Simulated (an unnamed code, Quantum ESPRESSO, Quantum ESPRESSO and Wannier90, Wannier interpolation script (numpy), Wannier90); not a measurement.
**free-standing square Ru monolayer, spacing 3.288 A: intrinsic Hall effects**

Aim: the intrinsic anomalous Hall and Nernst conductivities of free-standing square Ru monolayer, spacing 3.288 A, and how far they are converged.

Program: Quantum ESPRESSO and Wannier90. Level of theory: PBEsol, plane waves, spinors with spin–orbit coupling; Wannier interpolation. Results are calculated unless marked as measured.

This is a report of a sequence of runs, with most program output left out.

### 1. The structure

The cell holds 1 atom: 1 Ru. Cell: a = 3.288 Å, b = 3.288 Å, c = 14.000 Å, α = 90.0°, β = 90.0°, γ = 90.0°. model lattice. Vacuum lies along c.

 

### 2. SCF on spinors

Without spin–orbit coupling the anomalous Hall conductivity of a collinear magnet vanishes, so the run uses two-component states. It also sets the energy scale for the windows of the Wannier step. With the coupling on, the direction of the moments lowers the symmetry and decides which components may be finite.

Starting order: parallel moments, majority spin along (0.00, 0.00, 1.00).

File scf.in:

```
&control
  calculation = 'scf', prefix = 'w', outdir = './tmp', pseudo_dir = './pseudo'
/
&system
  ibrav = 0, nat = 1, ntyp = 1
  ecutwfc = 71
  occupations = 'smearing', smearing = 'fd', degauss = 0.003675
  nbnd = 29
  noncolin = .true., lspinorb = .true.
  starting_magnetization(1) = 0.141, angle1(1) = 0.0000, angle2(1) = 0.0000
/
&electrons
  conv_thr = 1e-09, mixing_beta = 0.1, mixing_mode = 'plain', electron_maxstep = 100
/
CELL_PARAMETERS angstrom
 3.28800000 0.00000000 0.00000000
 0.00000000 3.28800000 0.00000000
 0.00000000 0.00000000 14.00000000
ATOMIC_SPECIES
 Ru 1.0 Ru.upf
ATOMIC_POSITIONS crystal
 Ru 0.00000000 0.00000000 0.50000000
K_POINTS automatic
 8 8 1 0 0 0
```

On the command line:

```bash
$ OMP_NUM_THREADS=1 mpirun -n 2 pw.x -nk 2 -in scf.in > scf.out
```

Wall time 95 s (2 MPI ranks of Arm Neoverse V2, shared host); 3.2 min of CPU time.

Read from the output:

```
Fermi energy           : -1.869 eV
magnetization          : 0, 0, 2.88 μB
absolute magnetization : 2.89 μB
```

Spin moment in the sphere by atom:

```tsv
atom	x (μB)	y (μB)	z (μB)	size
Ru1	0.00	0.00	2.69	2.69
```

The run ends ferromagnetic, in the typed pattern.

### 3. States along a path

A path that lies mostly off the mesh serves as the test of the interpolation.

File bands.in:

```
&control
  calculation = 'bands', prefix = 'w', outdir = './tmp', pseudo_dir = './pseudo', verbosity = 'low'
/
&system
  ibrav = 0, nat = 1, ntyp = 1
  ecutwfc = 71
  occupations = 'smearing', smearing = 'fd', degauss = 0.003675
  nbnd = 29
  noncolin = .true., lspinorb = .true.
  starting_magnetization(1) = 0.141, angle1(1) = 0.0000, angle2(1) = 0.0000
/
&electrons
  conv_thr = 1e-09, mixing_beta = 0.1, mixing_mode = 'plain', electron_maxstep = 100, diago_full_acc = .true.
/
CELL_PARAMETERS angstrom
 3.28800000 0.00000000 0.00000000
 0.00000000 3.28800000 0.00000000
 0.00000000 0.00000000 14.00000000
ATOMIC_SPECIES
 Ru 1.0 Ru.upf
ATOMIC_POSITIONS crystal
 Ru 0.00000000 0.00000000 0.50000000
K_POINTS crystal_b
4
 0.00000000 0.00000000 0.00000000 10
 0.00000000 0.50000000 0.00000000 10
 0.50000000 0.50000000 0.00000000 10
 0.00000000 0.00000000 0.00000000 10
```

On the command line:

```bash
$ OMP_NUM_THREADS=1 mpirun -n 2 pw.x -nk 2 -in bands.in > bands.out
```

It took 98 s on 2 MPI ranks; 3.3 min of CPU time.

### 4. States on the Wannier mesh

This interface needs every point of a uniform mesh, without symmetry, and many empty states for the outer window.

File nscf.in:

```
&control
  calculation = 'nscf', prefix = 'w', outdir = './tmp', pseudo_dir = './pseudo', verbosity = 'low'
/
&system
  ibrav = 0, nat = 1, ntyp = 1
  ecutwfc = 71
  occupations = 'smearing', smearing = 'fd', degauss = 0.003675
  nbnd = 89
  noncolin = .true., lspinorb = .true.
  starting_magnetization(1) = 0.141, angle1(1) = 0.0000, angle2(1) = 0.0000
  nosym = .true., noinv = .true.
/
&electrons
  conv_thr = 1e-09, mixing_beta = 0.1, mixing_mode = 'plain', electron_maxstep = 100, diago_full_acc = .true.
/
CELL_PARAMETERS angstrom
 3.28800000 0.00000000 0.00000000
 0.00000000 3.28800000 0.00000000
 0.00000000 0.00000000 14.00000000
ATOMIC_SPECIES
 Ru 1.0 Ru.upf
ATOMIC_POSITIONS crystal
 Ru 0.00000000 0.00000000 0.50000000
K_POINTS crystal
16
 0.0000000000 0.0000000000 0.0000000000 0.06250000
 0.0000000000 0.2500000000 0.0000000000 0.06250000
 0.0000000000 0.5000000000 0.0000000000 0.06250000
 ... (the rest of the uniform mesh)
```

On the command line:

```bash
$ OMP_NUM_THREADS=1 mpirun -n 2 pw.x -nk 2 -in nscf.in > nscf.out
```

Run time: 3.7 min. Hardware: 2 MPI ranks.

### 5. The interface to Wannier90

Overlaps between neighbouring points give spreads and the position operator; the spin matrices serve the spin current.

File pw2wan.in:

```
&inputpp
  outdir = './tmp', prefix = 'w', seedname = 'w'
  write_mmn = .true., write_amn = .true., write_spn = .true., spn_formatted = .true.
/
```

On the command line:

```bash
$ OMP_NUM_THREADS=1 mpirun -n 2 pw2wannier90.x -in pw2wan.in > pw2wannier90.out
```

Wall time 30 s (2 MPI ranks); 60 s of CPU time.

### 6. Wannier90

The subspace is chosen for smoothness across the zone with the frozen states kept; with no localisation steps the functions are the projections of the trial orbitals on that subspace.

File w.win:

```
num_wann = 18
num_bands = 81
exclude_bands = 1-8
dis_win_max = 20.39
dis_froz_max = 1.13
dis_num_iter = 100
dis_conv_tol = 1e-7
dis_mix_ratio = 0.8
num_iter = 0
conv_tol = 1e-6
conv_window = 4
num_print_cycles = 50
guiding_centres = true
spinors = true
spn_formatted = true
write_u_matrices = true
begin projections
f=0.000000,0.000000,0.500000:s;p;d
end projections
begin unit_cell_cart
ang
 3.28800000 0.00000000 0.00000000
 0.00000000 3.28800000 0.00000000
 0.00000000 0.00000000 14.00000000
end unit_cell_cart
begin atoms_frac
Ru 0.00000000 0.00000000 0.50000000
end atoms_frac
mp_grid = 4 4 1
begin kpoints
 0.0000000000 0.0000000000 0.0000000000
 0.0000000000 0.2500000000 0.0000000000
 0.0000000000 0.5000000000 0.0000000000
 ... (the rest of the uniform mesh)
end kpoints
```

On the command line:

```bash
$ OMP_NUM_THREADS=1 mpirun -n 2 wannier90.x w > wannier90.out
```

This step gave:

* gauge-invariant spread: 20.18 Å²
* diagonal spread: 2.37e-4 Å²
* off-diagonal spread: 12.25 Å²
* total spread: 32.42 Å²

### 7. Check of the interpolation

Before any sum the model is held against the path.

File w.win:

```
(the same file with)
geninterp = true
```

On the command line:

```bash
$ OMP_NUM_THREADS=1 postw90.x w > geninterp.out
```

Wannier model against the run's bands. The electronic bands at the labelled points (eV, zero at the Fermi level; # counts the bands kept):

```tsv
point	#5	#6	#7	#8	#9	#10	#11	#12
Γ	-1.41	-1.32	-1.17	-0.86	0.13	0.50	0.65	1.23
halfway	-1.53	-1.27	-1.16	-0.61	-0.18	0.35	0.63	0.86
X	-1.30	-1.12	-0.64	0.50	0.60	0.68	1.51	1.81
halfway	-1.16	-0.49	-0.49	-0.04	0.12	0.72	2.54	2.80
M	-1.02	-0.38	-0.31	0.01	0.79	1.49	4.27	4.54
halfway	-1.54	-0.73	-0.61	-0.30	-0.16	0.13	0.42	0.76
Γ	-1.41	-1.32	-1.17	-0.86	0.13	0.50	0.65	1.23
```

The same for DFT:

```tsv
point	#5	#6	#7	#8	#9	#10	#11	#12
Γ	-1.41	-1.32	-1.17	-0.86	0.13	0.50	0.65	1.23
X	-1.30	-1.12	-0.64	0.50	0.60	0.68	1.51	1.81
M	-1.02	-0.38	-0.31	0.01	0.79	1.49	4.23	4.49
Γ	-1.41	-1.32	-1.17	-0.86	0.13	0.50	0.65	1.23
```

Read from the output:

| Quantity | Value |
| --- | --- |
| miss along the path near the Fermi energy, r.m.s. | 0.0433 eV |
| miss along the path near the Fermi energy, largest | 0.4079 eV |

### 8. Hall conductivity by postw90

postw90 sums the same curvature point by point at zero temperature, here on a coarse mesh as a check of size and sign.

File w.win:

```
(the same file with)
berry = true
berry_task = ahc
berry_kmesh = 48 48 1
fermi_energy_min = -2.8692
fermi_energy_max = -0.8692
fermi_energy_step = 0.1
```

On the command line:

```bash
$ OMP_NUM_THREADS=1 mpirun -n 2 postw90.x w > ahc.out
```

T = 0 K, mesh [48, 48, 1]. The anomalous Hall conductivity, xy by shift of the Fermi energy, zero at the Fermi energy typed for the model:

```tsv
shift of the Fermi energy (eV)	anomalous Hall conductivity, xy (e²/h)
-1.000	-0.498
-0.900	-0.484
-0.800	-0.448
-0.700	-0.524
-0.600	-0.62
-0.500	-0.669
-0.400	-2.13
-0.300	-2.45
-0.200	-1.95
-0.100	-0.655
0.000	-0.007
0.100	0.089
0.200	0.207
0.300	0.553
0.400	0.975
0.500	2.88
0.600	2.49
0.700	-0.175
0.800	0.394
0.900	0.348
1.000	0.223
```

The scan is centred on the Fermi energy typed for the model. At zero temperature and on this coarse mesh it is a rough check.

### 9. Berry-phase sums

Now the model is summed over the zone. Several meshes show the convergence; the finer ones use the symmetry of the state to skip equivalent points.

A script takes Wannier90's subspace and gauge as they are, with no iterations of its own, and reads the exact spin matrices. Pairs of states closer than 0.02 eV are damped in the spin and orbital sums (the key broadening serves the optics alone). Meshes are rounded to multiples of the Wannier mesh, and the results are averaged over the point group, which imposes its zeros and equalities. The cell holds 14.0 Å along the normal, vacuum included. Logs give S/cm of that cell; tables and results give the sheet's conductance, and components with a current or field along the normal have no meaning. The axis is that of the majority spin, which the programs print as a positive magnetization.

File berry.in:

```
seed = w
model = wannier90
reduce_mesh = true
fermi_energy = -1.86919
temperature = 100
threads = 2
electrons = 8
moments = -0.000 -0.000 2.692
meshes = 48 48 1  108 108 1  160 160 1
outer_window = -5.29 20.39
frozen_window = -5.29 1.13
broadening = 0.1
plane = -0.5 -0.5 -0.0  1 0 0  0 1 0
plane_points = 61
node_window = 0.2
node_mesh = 14
```

On the command line:

```bash
$ python berry.py berry.in
```

Run time: 3.7 s. Hardware: 2 threads; peak memory 0.11 GiB.

The model misses the run's bands near the Fermi energy by more than 50 meV r.m.s. or 400 meV, so its sums are not taken as properties.

Read from the output:

```yaml
least_singular_value_of_the_projections: 0.2189
miss_along_the_path_near_the_fermi_energy_r_m_s: 0.0433 eV
miss_along_the_path_near_the_fermi_energy_largest: 0.4079 eV
```

### 10. Spin Hall conductivity by postw90

postw90 gives one component by its own formula, as a check of size and sign.

File w.win:

```
(the same file with)
berry = true
berry_task = shc
shc_method = qiao
berry_kmesh = 48 48 1
shc_alpha = 1
shc_beta = 2
shc_gamma = 3
kubo_adpt_smr = false
kubo_smr_fixed_en_width = 0.1
fermi_energy_min = -2.8692
fermi_energy_max = -0.8692
fermi_energy_step = 0.1
```

On the command line:

```bash
$ OMP_NUM_THREADS=1 mpirun -n 2 postw90.x w > shc.out
```

T = 0 K, mesh [48, 48, 1]. Spin Hall conductivity, z:xy against shift of the Fermi energy, zero at the Fermi energy typed for the model:

```tsv
shift of the Fermi energy (eV)	spin Hall conductivity, z:xy ((hbar/e) e²/h)
-1.000	0.143
-0.900	0.086
-0.800	0.005
-0.700	-0.068
-0.600	-0.187
-0.500	-0.433
-0.400	-0.906
-0.300	-0.988
-0.200	-0.756
-0.100	-0.211
0.000	-0.099
0.100	0.079
0.200	0.164
0.300	0.321
0.400	0.508
0.500	0.936
0.600	0.961
0.700	0.222
0.800	0.24
0.900	0.202
1.000	0.139
```

The scan is centred on the Fermi energy typed for the model. At zero temperature and on this coarse mesh it is a rough check.

### 11. Outcome

| Quantity | Value |
| --- | --- |
| Hall conductivities | none obtained |

What this shows: No Hall value is taken from this chain: the model missed its limits, as told above.

[Logs and program files are shortened in this print: banners, set-up blocks, solver, clock and traceback lines can be left out without a mark of their own.]

[Logs are printed without paths, hosts, clocks, repeated set-up lines and the standing remarks that a program may print on its own settings, such as how far it seeks lower states.]

[Hosts, paths, dates, database ids (printed as entryN), source tags and the programs' standing remarks are cut or masked in the printed files.]

[Where a cell is said to come from a database of computed structures, the database is the Materials Project.]

[Lattice constants of own cells that a recipe calls measured were typed without a cited source.]

[This study's Quantum ESPRESSO runs used version 7.5.]
